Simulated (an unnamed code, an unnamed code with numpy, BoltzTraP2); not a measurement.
# Ag3SeCl (invented, antiperovskite type): band edges, effective masses and transport, part 2 of 2

How do electrons and holes move in Ag3SeCl (invented, antiperovskite type)? Find the band edges, their curvature and the transport coefficients against doping.

unnamed code; DFT PBEsol, scalar-relativistic, plane waves, PAW.

So far, gap on the ground-state mesh (eV): step 3 (relaxing the structure, smearing width 0.1 eV) 1.07; step 5 (tight relaxation) 1.07. The relaxed cell has a = 4.928 Å (conventional setting).

## Step 6: Bands over the whole zone

Transport needs the bands over the whole zone. They are solved at fixed density on 10×10×10 points, with empty bands.

input.yaml reads:

```yaml
crystal:
  lattice:
    - [4.9283287284, 0.0, 0.0]
    - [0.0, 4.9283287284, 0.0]
    - [0.0, 0.0, 4.9283287284]
  atoms:
    - { symbol: Cl, position: [0.0, 0.0, 0.0] }
    - { symbol: Se, position: [0.5, 0.5, 0.5] }
    - { symbol: Ag, position: [0.5, 0.5, 0.0] }
    - { symbol: Ag, position: [0.5, 0.0, 0.5] }
    - { symbol: Ag, position: [0.0, 0.5, 0.5] }
kpoints:
  mp_grid: { grid: [6, 6, 6] }
  band_path:
    path:
      - [[0.0, 0.0, 0.0], [0.0, 0.5, 0.0], [0.5, 0.5, 0.0], [0.0, 0.0, 0.0], [0.5, 0.5, 0.5], [0.0, 0.5, 0.0]]
      - [[0.5, 0.5, 0.5], [0.5, 0.5, 0.0]]
    npoints: 8
hamiltonian:
  xc: pbesol
scf:
  occupations: { method: gaussian, width: 0.01 }
  n_extra_bands: 11
output:
  eigenvalues: true
  boltztrap: { nscf_kmesh: [10, 10, 10] }
checkpoint:
  read: start.run
  write: ck
  compress: false
  write_wavefunctions: false
  write_every: 100000
```

The run is started by

```bash
dft run input.yaml --threads 4 --pin off --max-ram 9216MiB --backend cpu --events-out ev --progress --plain --runs-dir out
```

Numbers of over 12 decimals in the logs are rounded to 6 here.

The log of the run:

```text
Warning: checkpoint.read: basis.xc_grid differs: saved 2, current 1 (points along each axis for each point of the dense box; where the key is left out runs that use forces, runs that use the stress, dielectric runs by a finite field, finite-displacement phonons, runs of phonons.displacement_patterns under a GGA or a meta-GGA, phonons by method: dfpt, dielectric runs by the response, runs on support functions, runs on [...]
[...]
Crystal: 5 atoms, lattice volume = 119.701 Å³
Basis set: ecut = 420 eV, 2325 PW (Γ)
Bands: 51, of which v1, the nominal top of the filled ones, is band 40 counted from 1 (39 counted from 0)
Symmetry: 48 space group operations
[...]
k-points: 20 of 216
[...]
SCF iter   3: F=-29051.566611 eV  HF=-29051.566611 eV  |F-HF|=2.91e-11  |Δ(HF+E_count)|=  2.91e-11  Δρ=2.54e-7  dr2=4.27e-11  ethr=1.00e-12  ⟨swp⟩=1.0  Hψ=2120  notcnv=0
SCF 1 converged in 3 iterations: F = -29051.566611 eV  dr2 = 4.27e-11
[...]
NSCF: frozen V_eff on 50 k-points
[...]
SCF converged after 3 iterations
Free energy (F): -29051.566611 eV
[...]
Internal energy: -29051.566611 eV  (E = F + TS)
E sigma→0 (E₀):  -29051.566611 eV
Fermi energy:    8.547306 eV
[...]
--- Band table (eV; the first three rows and the last of 20) ---
  k-point 0: bands = [... 36 lower, 5.6087, 6.7681, 6.7681, 6.7681, 9.0832, 10.7880, 10.7880, 15.8835, ... 7 higher]
  k-point 1: bands = [... 36 lower, 5.7059, 6.7285, 6.8350, 6.8350, 9.6257, 10.8656, 11.2169, 15.5091, ... 7 higher]
  k-point 2: bands = [... 36 lower, 6.1656, 6.6945, 6.9386, 6.9386, 10.3193, 11.0618, 12.5518, 14.3129, ... 7 higher]
  k-point 19: bands = [... 36 lower, 6.0511, 7.5291, 7.5291, 7.5291, 12.0528, 12.0528, 12.0528, 14.8921, ... 7 higher]
```

Elapsed: 8.7 s, on 4 threads of Intel Xeon Platinum 8488C (Sapphire Rapids), shared host; peak memory 0.5 GiB.

Electronic bands along the path, in eV, zero at the Fermi level of the run; v1 is the highest filled band, c1 the lowest empty one:

```tsv
point	v4	v3	v2	v1	c1	c2	c3	c4
Γ	-2.94	-1.78	-1.78	-1.78	0.54	2.24	2.24	7.34
halfway	-2.60	-1.84	-1.66	-1.66	1.48	2.41	3.26	6.30
X	-2.15	-1.87	-1.58	-1.58	2.02	2.65	4.77	5.28
halfway	-1.78	-1.46	-1.15	-0.87	1.75	3.20	3.82	5.54
M	-1.44	-1.34	-0.54	-0.54	1.32	1.92	5.15	5.15
halfway	-2.18	-1.54	-1.47	-1.10	1.80	3.18	3.65	4.61
Γ	-2.94	-1.78	-1.78	-1.78	0.54	2.24	2.24	7.34
halfway	-2.28	-1.15	-1.15	-0.98	3.01	3.69	3.69	4.07
R	-2.50	-1.02	-1.02	-1.02	3.50	3.50	3.50	6.34
halfway	-1.92	-1.31	-0.81	-0.77	3.09	3.38	3.71	3.94
X	-2.15	-1.87	-1.58	-1.58	2.02	2.65	4.77	5.28
jump to R	-2.50	-1.02	-1.02	-1.02	3.50	3.50	3.50	6.34
halfway	-1.92	-1.18	-0.74	-0.74	2.73	3.17	4.10	4.10
M	-1.44	-1.34	-0.54	-0.54	1.32	1.92	5.15	5.15
```

The path shows an indirect gap of 1.07 eV (valence top at M, conduction bottom at Γ). The least direct gap is 1.85 eV.

## Step 7: Curvature at the band edges

Central differences along 13 directions give the curvature at each extremum. Two step lengths are used, which the caption names.

input.yaml, the sections that differ from step 6:

```yaml
kpoints:
  mp_grid: { grid: [6, 6, 6] }
output:
  eigenvalues: true
  eigenstates:
    kpoints:
      - [0.0, 0.0, 0.0]
      - [0.006274943, 0.0, 0.0]
      - [0.0, 0.006274943, 0.0]
      - [0.0, 0.0, 0.006274943]
      - [0.004437055, 0.004437055, 0.0]
      - [0.004437055, -0.004437055, 0.0]
      - [0.004437055, 0.0, 0.004437055]
      - [0.004437055, 0.0, -0.004437055]
      [... 151 more points cut here ...]
# crystal, hamiltonian, scf, checkpoint: as in step 6
```

The log of the run:

```text
[...]
Crystal: 5 atoms, lattice volume = 119.701 Å³
Basis set: ecut = 420 eV, 2325 PW (Γ)
Bands: 51, of which v1, the nominal top of the filled ones, is band 40 counted from 1 (39 counted from 0)
Symmetry: 48 space group operations
[...]
k-points: 20 of 216
[...]
SCF iter   3: F=-29051.566611 eV  HF=-29051.566611 eV  |F-HF|=2.91e-11  |Δ(HF+E_count)|=  2.91e-11  Δρ=2.54e-7  dr2=4.27e-11  ethr=1.00e-12  ⟨swp⟩=1.0  Hψ=2120  notcnv=0
SCF 1 converged in 3 iterations: F = -29051.566611 eV  dr2 = 4.27e-11
[...]
SCF converged after 3 iterations
Free energy (F): -29051.566611 eV
[...]
Internal energy: -29051.566611 eV  (E = F + TS)
E sigma→0 (E₀):  -29051.566611 eV
Fermi energy:    8.547306 eV
[...]
--- Band table (eV; the first three rows and the last of 20) ---
  k-point 0: bands = [... 36 lower, 5.6087, 6.7681, 6.7681, 6.7681, 9.0832, 10.7880, 10.7880, 15.8835, ... 7 higher]
  k-point 1: bands = [... 36 lower, 5.7059, 6.7285, 6.8350, 6.8350, 9.6257, 10.8656, 11.2169, 15.5091, ... 7 higher]
  k-point 2: bands = [... 36 lower, 6.1656, 6.6945, 6.9386, 6.9386, 10.3193, 11.0618, 12.5518, 14.3129, ... 7 higher]
  k-point 19: bands = [... 36 lower, 6.0511, 7.5291, 7.5291, 7.5291, 12.0528, 12.0528, 12.0528, 14.8921, ... 7 higher]
```

Run time: 14 s. Hardware: 4 threads; peak memory 0.73 GiB.

This step gave:

* gap: 1.072 eV
* least direct gap at the extrema: 1.854 eV

Principal masses from central differences at 0.008 and 0.03 1/Å; none where several bands meet, where no mass tensor could be fitted or where the gap at the point is too small for a parabola. Band extrema:

```tsv
band	point	k1	k2	k3	valleys in the zone	degeneracy	E - E_VBM (eV)	direct gap there (eV)	m1 (m_e)	m2 (m_e)	m3 (m_e)	DOS mass of one valley (m_e)	conductivity mass (m_e)	non-parabolicity (1/eV)
conduction	Γ	0	0	0	1	1	1.072	2.315	0.253	0.253	0.253	0.253	0.253	-
conduction	M	0	-0.5	-0.5	3	1	1.854	1.854	0.18	0.74	0.74	0.461	0.363	-
valence	M	0	-0.5	-0.5	3	2	0	1.854	-	-	-	-	-	-
```

Cartesian directions of the cell. Directional masses, by row:

```tsv
band	point	branch from the edge	offset from the edge (eV)	m along 100 (m_e)	m along 010 (m_e)	m along 001 (m_e)	m along 110 (m_e)	m along 101 (m_e)	m along 011 (m_e)	m along 111 (m_e)
conduction	Γ	1	0	0.253	0.253	0.253	0.253	0.253	0.253	0.253
conduction	M	1	0	0.18	0.739	0.739	0.289	0.289	0.741	0.363
valence	M	1	0	1.74	1.32	1.32	1.51	1.51	1.37	1.48
valence	M	2	0	1.74	0.371	0.371	0.619	0.619	0.367	0.499
```

Band alignment, in eV, zero at the valence-band maximum:

```tsv
	energy (eV)
conduction Γ	1.07
conduction M	1.85
valence M	0.00
valence M	0.00
```

The refined gap is 1.072 eV, within a few meV of the value on the ground-state mesh.

## Step 8: Transport from the interpolated bands

The bands are interpolated by star functions and summed on a fine mesh. With rigid bands and one relaxation time τ, the Seebeck coefficient is free of τ and the conductivities scale with it.

This step: DFT PBEsol, scalar-relativistic, plane waves, PAW (unnamed code with numpy post-processing).

This step gave:

```yaml
hole_density_of_states_mass_at_300_k: 3.86 m_e, all valleys
electron_density_of_states_mass_at_300_k: 0.254 m_e, all valleys; rough where light
gap_used: 1.072 eV
```

Rigid bands, constant relaxation time; rows that the mesh does not resolve are left out; x, y and z agree. Transport, by row, the first 40 of 47 rows:

```tsv
T (K)	doping (cm^-3, + holes)	mu - E_VBM (eV)	S x (uV/K)	sigma/tau x (1/(Ω m s))	kappa_e/tau x (W/(m K s))	S² sigma/tau x (W/(m K² s))	R_H, B along z (cm³/C)	Lorenz number (1e-8 V²/K²)	conductivity mass (m_e)	minority/majority carriers	mean S with tau ~ 1/DOS (uV/K)
300	-1.00e21	1.961	-28.1	5.74e19	4.30e14	4.54e10	-0.00564	2.49	0.49	2.20e-34	7.9
300	-3.00e20	1.606	-18.9	2.29e19	1.67e14	8.15e9	-0.0207	2.43	0.37	6.60e-28	-8.6
300	-1.00e20	1.352	-37.5	9.16e18	6.50e13	1.29e10	-0.0625	2.37	0.308	3.60e-23	-16
300	-3.00e19	1.201	-77.6	3.02e18	2.02e13	1.82e10	-0.209	2.23	0.28	4.30e-20	-48
300	-1.00e19	1.127	-139.6	1.05e18	6.41e12	2.05e10	-0.623	2.03	0.268	2.20e-18	-98.1
300	-3.00e18	1.078	-228.3	3.22e17	1.84e12	1.68e10	-2.07	1.91	0.263	4.90e-17	-182
300	-1.00e18	1.045	-318.2	1.08e17	6.02e11	1.09e10	-6.21	1.86	0.261	5.40e-16	-269.4
300	-1.00e17	0.9826	-514.4	1.08e16	5.96e10	2.86e9	-62.1	1.84	0.26	5.90e-14	-464.3
300	1.00e17	0.1953	865.1	2.42e15	1.36e10	1.81e9	67.8	1.88	1.17	6.00e-14	808.8
300	1.00e18	0.1357	666.8	2.42e16	1.36e11	1.07e10	6.78	1.88	1.17	6.00e-16	610.4
300	3.00e18	0.1072	572.2	7.24e16	4.08e11	2.37e10	2.26	1.88	1.17	6.60e-17	515.8
300	1.00e19	0.0757	468.8	2.41e17	1.36e12	5.30e10	0.678	1.88	1.17	5.90e-18	412.5
300	3.00e19	0.0464	375	7.23e17	4.10e12	1.02e11	0.225	1.89	1.17	6.30e-19	318.9
300	1.00e20	0.0121	274.5	2.39e18	1.38e13	1.80e11	0.0671	1.92	1.18	5.00e-20	219
300	3.00e20	-0.0249	188.7	7.04e18	4.25e13	2.51e11	0.022	2.01	1.2	4.00e-21	134
300	1.00e21	-0.0818	112.8	2.18e19	1.45e14	2.77e11	0.00622	2.22	1.29	1.30e-22	56.3
600	-1.00e21	1.947	-51.8	5.73e19	9.04e14	1.54e11	-0.00561	2.63	0.492	2.80e-17	27.6
600	-3.00e20	1.599	-38.9	2.26e19	3.27e14	3.43e10	-0.0208	2.41	0.374	7.80e-14	-11.8
600	-1.00e20	1.343	-73.3	8.99e18	1.20e14	4.83e10	-0.0627	2.22	0.314	3.30e-11	-37.7
600	-3.00e19	1.183	-138.8	2.93e18	3.56e13	5.65e10	-0.209	2.02	0.288	2.50e-9	-94.3
600	-1.00e19	1.093	-218.2	1.01e18	1.15e13	4.80e10	-0.626	1.91	0.279	4.20e-8	-167.9
600	-3.00e18	1.018	-315.9	3.06e17	3.41e12	3.06e10	-2.08	1.85	0.276	6.00e-7	-263.1
600	-1.00e18	0.9574	-408.8	1.02e17	1.13e12	1.71e10	-6.25	1.84	0.275	5.80e-6	-355.2
600	-1.00e17	0.8368	-606	1.03e16	1.16e11	3.77e9	-62.5	1.89	0.274	5.90e-4	-552.4
600	1.00e17	0.4526	965	2.07e15	4.08e10	1.93e9	59.6	3.28	1.36	6.00e-4	534.2
600	1.00e18	0.3336	773.2	2.06e16	2.29e11	1.23e10	6.09	1.85	1.37	6.00e-6	698.2
600	3.00e18	0.2767	678.6	6.19e16	6.81e11	2.85e10	2.03	1.83	1.37	6.60e-7	607.4
600	1.00e19	0.2143	575	2.06e17	2.27e12	6.82e10	0.609	1.83	1.37	5.90e-8	504.2
600	3.00e19	0.157	480.7	6.18e17	6.80e12	1.43e11	0.203	1.83	1.37	6.50e-9	410
600	1.00e20	0.0931	378.4	2.05e18	2.26e13	2.93e11	0.0604	1.84	1.38	5.70e-10	307.8
600	3.00e20	0.0316	287.6	6.05e18	6.73e13	5.00e11	0.0198	1.85	1.4	5.80e-11	217.5
600	1.00e21	-0.0454	196	1.92e19	2.16e14	7.36e11	0.00556	1.88	1.47	3.90e-12	128.7
900	-3.00e20	1.584	-63.2	2.22e19	5.02e14	8.85e10	-0.0208	2.52	0.381	6.00e-9	-15.1
900	-1.00e20	1.327	-106.1	8.73e18	1.68e14	9.83e10	-0.0629	2.14	0.323	4.90e-7	-59.3
900	-3.00e19	1.151	-183.9	2.82e18	4.95e13	9.55e10	-0.21	1.95	0.299	1.60e-5	-131.6
900	-1.00e19	1.04	-269.4	9.65e17	1.63e13	7.00e10	-0.628	1.88	0.292	2.00e-4	-214.2
900	-3.00e18	0.9368	-368.8	2.93e17	5.17e12	3.99e10	-2.09	1.96	0.289	0.0025	-313
900	-1.00e18	0.8504	-454.8	1.00e17	2.62e12	2.08e10	-6.09	2.9	0.287	0.022	-404.5
900	-1.00e17	0.7273	-453.1	2.28e16	4.70e12	4.68e9	-24.2	22.9	-	0.53	-537.5
900	1.00e17	0.6779	-234.8	1.48e16	6.90e12	8.18e8	-29.1	51.6	-	0.53	-587.3
```

Mean of the diagonal. The Seebeck coefficient by p-type doping:

```tsv
p-type doping (cm^-3)	300 K (μV/K)	600 K (μV/K)	900 K (μV/K)
1.0e17	865	965	-235
1.0e18	667	773	649
3.0e18	572	679	712
1.0e19	469	575	629
3.0e19	375	481	537
1.0e20	274	378	434
3.0e20	189	288	341
1.0e21	113	196	242
```

The density of states has structure finer than the step of the table below, so its rows give means over 0.1 eV, whole bins alone (the curve runs from -1.5 to 2.56 eV). Peaks (eV: height): -0.98: 9.44, -0.22: 8.04.

Table of density of states by energy, zero at the valence-band maximum; means over each step:

```tsv
energy (eV)	density of states (states/eV/cell)
-1.4	2.60
-1.3	3.07
-1.2	4.15
-1.1	6.45
-1.0	9.00
-0.9	6.87
-0.8	4.69
-0.7	4.20
-0.6	4.47
-0.5	4.22
-0.4	4.68
-0.3	5.92
-0.2	6.50
-0.1	2.32
0.0	0.464
0.1	0
0.2	0
0.3	0
0.4	0
0.5	0
0.6	0
0.7	0
0.8	0
0.9	0
1.0	0
1.1	0.0155
1.2	0.0411
1.3	0.0578
1.4	0.0805
1.5	0.0987
1.6	0.119
1.7	0.146
1.8	0.176
1.9	0.387
2.0	0.611
2.1	0.817
2.2	1.09
2.3	1.61
2.4	2.11
2.5	2.21
```

The hot, lightly doped rows show conduction by both carriers. Its onset is set by the gap, which a semilocal level does not get right.

Settings: bands on 10×10×10 points, 416 star functions (5 a point), sums on 70×70×70; no shift of the gap.

The thermal density-of-states mass of electrons, 0.25 mₑ, agrees with 0.25 mₑ from the curvature and the valley count.

## Step 9: The same bands in BoltzTraP2

A public code on the same bands checks the own sums.

This step: DFT PBEsol, scalar-relativistic, plane waves, PAW; rigid bands, constant relaxation time (BoltzTraP2 26.3.1).

The run is started by

```bash
btp2 -vv -n 4 interpolate -m 5 -e -0.1 -E 0.1 boltztrap.boltztrap
btp2 -vv -n 4 integrate interpolation.bt2 300:1000:300
```

The log of the run:

```text
[... loader messages cut ...]
INFO    │ successfully loaded a VASP calculation
INFO    │ Fermi energy: 0.314108
INFO    │ Number of independent second-order linear response tensors: 1
INFO    │ Nvalence (before BANDANA) = 80.0
INFO    │ BANDANA output
INFO    │ 34 0.199736 0.222496 True
INFO    │ 35 0.199736 0.234969 True
INFO    │ 36 0.205606 0.261150 True
INFO    │ 37 0.245538 0.277542 True
INFO    │ 38 0.248722 0.294407 True
INFO    │ 39 0.248722 0.294407 True
INFO    │ 40 0.333803 0.443958 True
INFO    │ 41 0.384564 0.455131 True
INFO    │ 42 0.396453 0.509223 True
INFO    │ Nvalence (after BANDANA chops off low and high lying bands) = 12.0
INFO    │ there are 56 irreducible k points in the input
INFO    │ 280 irreducible k points have been requested
INFO    │ 48 unique rotations
INFO    │ 13440 total k points in the sphere
INFO    │ 393 irreducible k points have been generated
INFO    │ the interpolation took 0.0516 s
INFO    │ about to save the results to <dir>
INFO    │ saving the results took 0.0469 s
INFO    │ successfully loaded a BT2 calculation
INFO    │ Fermi energy: 0.314108
INFO    │ sucessfully loaded interpolation.bt2
INFO    │ rebuilding the bands took 0.416 s
INFO    │ computing the DOS took 0.339 s
INFO    │ smoothing the DOS took 0.000732 s
INFO    │ Temperatures: [300. 600. 900.]
INFO    │ Fermi level from DFT: 0.314108
INFO    │ Refined Fermi level: 0.314062
INFO    │ Intrinsic chemical potential for each T: [0.31406216 0.31406216 0.31406216]
INFO    │ Chemical potentials: [0.22606387 0.22653825 0.22701264 0.22748702 0.22796141 0.22843579
INFO    │  ...
INFO    │ computing the FD moments took 0.138 s
INFO    │ trace output file: interpolation.trace
INFO    │ conductivity/seebeck output file: interpolation.condtens
INFO    │ Hall coefficient output file: interpolation.halltens
INFO    │ JSON out
```

Elapsed: 6.3 s, on 4 threads; peak memory 0.74 GiB.

Resolved: 1.6 or more steps of the interpolation mesh to the thermal or Fermi wavevector, and some 400 points in the thermal shell; interpolated between the rows of .condtens and .halltens to the stated doping; x, y and z agree. Transport, by row:

```tsv
T (K)	doping (cm^-3, + holes)	mu - E_VBM (eV)	S x (uV/K)	sigma/tau x (1/(Ω m s))	kappa_e/tau x (W/(m K s))	R_H xyz, B along z (cm³/C)	resolved by the mesh
300	-1.00e21	1.961	-33.9	5.70e19	4.40e14	-0.00572	no
300	-3.00e20	1.607	-14.3	2.13e19	1.81e14	-0.0221	no
300	-1.00e20	1.353	-34.4	9.63e18	6.44e13	-0.0596	no
300	-3.00e19	1.202	-73.8	3.27e18	1.75e13	-0.192	no
300	-1.00e19	1.129	-144.9	1.02e18	6.69e12	-0.64	no
300	-1.00e18	1.044	-316.8	1.01e17	6.16e11	-6.64	no
300	1.00e18	0.1365	667.2	2.34e16	1.34e11	7.04	yes
300	1.00e19	0.0765	469.3	2.34e17	1.35e12	0.702	yes
300	3.00e19	0.0471	375.7	7.01e17	4.07e12	0.233	yes
300	1.00e20	0.0126	275.2	2.33e18	1.37e13	0.0692	yes
300	3.00e20	-0.0248	189	6.94e18	4.25e13	0.0224	yes
300	1.00e21	-0.0821	115.3	2.16e19	1.45e14	0.00622	yes
600	-1.00e21	1.947	-51.4	5.76e19	9.01e14	-0.00558	yes
600	-3.00e20	1.6	-39	2.25e19	3.31e14	-0.0209	no
600	-1.00e20	1.344	-72.7	9.10e18	1.17e14	-0.0619	no
600	-3.00e19	1.184	-138	2.95e18	3.57e13	-0.208	no
600	-1.00e19	1.094	-219.7	1.01e18	1.14e13	-0.626	no
600	-1.00e18	0.9581	-410.6	1.01e17	1.12e12	-6.35	no
600	1.00e18	0.3338	774	2.04e16	2.26e11	6.15	yes
600	1.00e19	0.2145	575.9	2.04e17	2.26e12	0.614	yes
600	3.00e19	0.1572	481.7	6.12e17	6.77e12	0.204	yes
600	1.00e20	0.0933	379.3	2.03e18	2.25e13	0.0609	yes
600	3.00e20	0.0317	288.5	6.01e18	6.70e13	0.0199	yes
600	1.00e21	-0.0455	196.8	1.91e19	2.15e14	0.00556	yes
900	-1.00e21	1.924	-72.3	5.70e19	1.40e15	-0.00556	yes
900	-3.00e20	1.585	-63.5	2.22e19	5.04e14	-0.0208	yes
900	-1.00e20	1.328	-105.8	8.76e18	1.68e14	-0.0627	no
900	-3.00e19	1.153	-184.1	2.83e18	4.95e13	-0.209	no
900	-1.00e19	1.041	-270	9.65e17	1.62e13	-0.628	yes
900	-1.00e18	0.8513	-455.8	9.99e16	2.59e12	-6.11	yes
900	1.00e18	0.5562	650.5	2.06e16	5.01e12	0.757	yes
900	1.00e19	0.3792	630	1.80e17	3.03e12	0.518	yes
900	3.00e19	0.2937	537.4	5.37e17	7.63e12	0.174	yes
900	1.00e20	0.1992	434.4	1.78e18	2.48e13	0.0519	yes
900	3.00e20	0.1107	341.4	5.30e18	7.35e13	0.017	yes
900	1.00e21	0.0065	242.6	1.71e19	2.38e14	0.00476	yes
```

Where its mesh resolves the carriers it lies within 3 µV/K of the own sums, in the mean over directions.

## Step 10: What came out

```
gap                                                      : 1.072 eV, indirect
valence-band maximum                                     : M
conduction-band minimum                                  : Γ
electron masses (mₑ)                                     : 0.253, 0.253, 0.253
hole valleys                                             : 3
hole masses along [100], from the top branch down (mₑ)   : 1.74, 1.74
hole masses along [111], from the top branch down (mₑ)   : 1.48, 0.499
Seebeck coefficient at 300 K, n-type 1e19 cm⁻³ (x, y, z) : -140, -140, -140 µV/K
Seebeck coefficient at 300 K, p-type 1e19 cm⁻³ (x, y, z) : 469, 469, 469 µV/K
```

Ag3SeCl (invented, antiperovskite type) has an indirect gap of 1.07 eV at this level, from M to Γ, with conductivity masses of 0.25 mₑ (from the curvature) for electrons and 1.2 mₑ (thermal average) for holes. The conduction valley is nearly isotropic. The valence top is 2-fold degenerate, so holes have several branches whose masses depend on direction. At 1e20 cm⁻³ and 300 K the power factor over τ is larger for holes, by a factor of 14; equal relaxation times are assumed, which favours heavy bands. At low doping and high temperature, carriers excited across this gap cut the Seebeck coefficient and raise the Lorenz number. BoltzTraP2 and the finer own interpolation differ by 1 µV/K in the median over 22 shared points, 2 at most. Between 1e17 and 1e18 cm⁻³ the Seebeck coefficient of holes falls by 198 µV/K, the (k/e) ln 10 = 198 µV/K a decade of a non-degenerate gas. Semilocal functionals usually give gaps that are too small, and light masses that are too light along with them. Spin–orbit coupling is left out, which can shift and split bands of the heavier elements. The structure was built on a prototype and is not known to exist; its stability against other structures was not tested. A zone-centre mode is imaginary: this structure is unstable and would distort. An elastic constant combination is negative: this structure is mechanically unstable.

[Launcher and loader lines and one remark on files are left out of these logs.]

[Logs are printed without paths, hosts, clocks, repeated set-up lines and the standing remarks that a program may print on its own settings, such as how far it seeks lower states.]

[Hosts, paths, dates, database ids (printed as entryN), source tags and the programs' standing remarks are cut or masked in the printed files.]
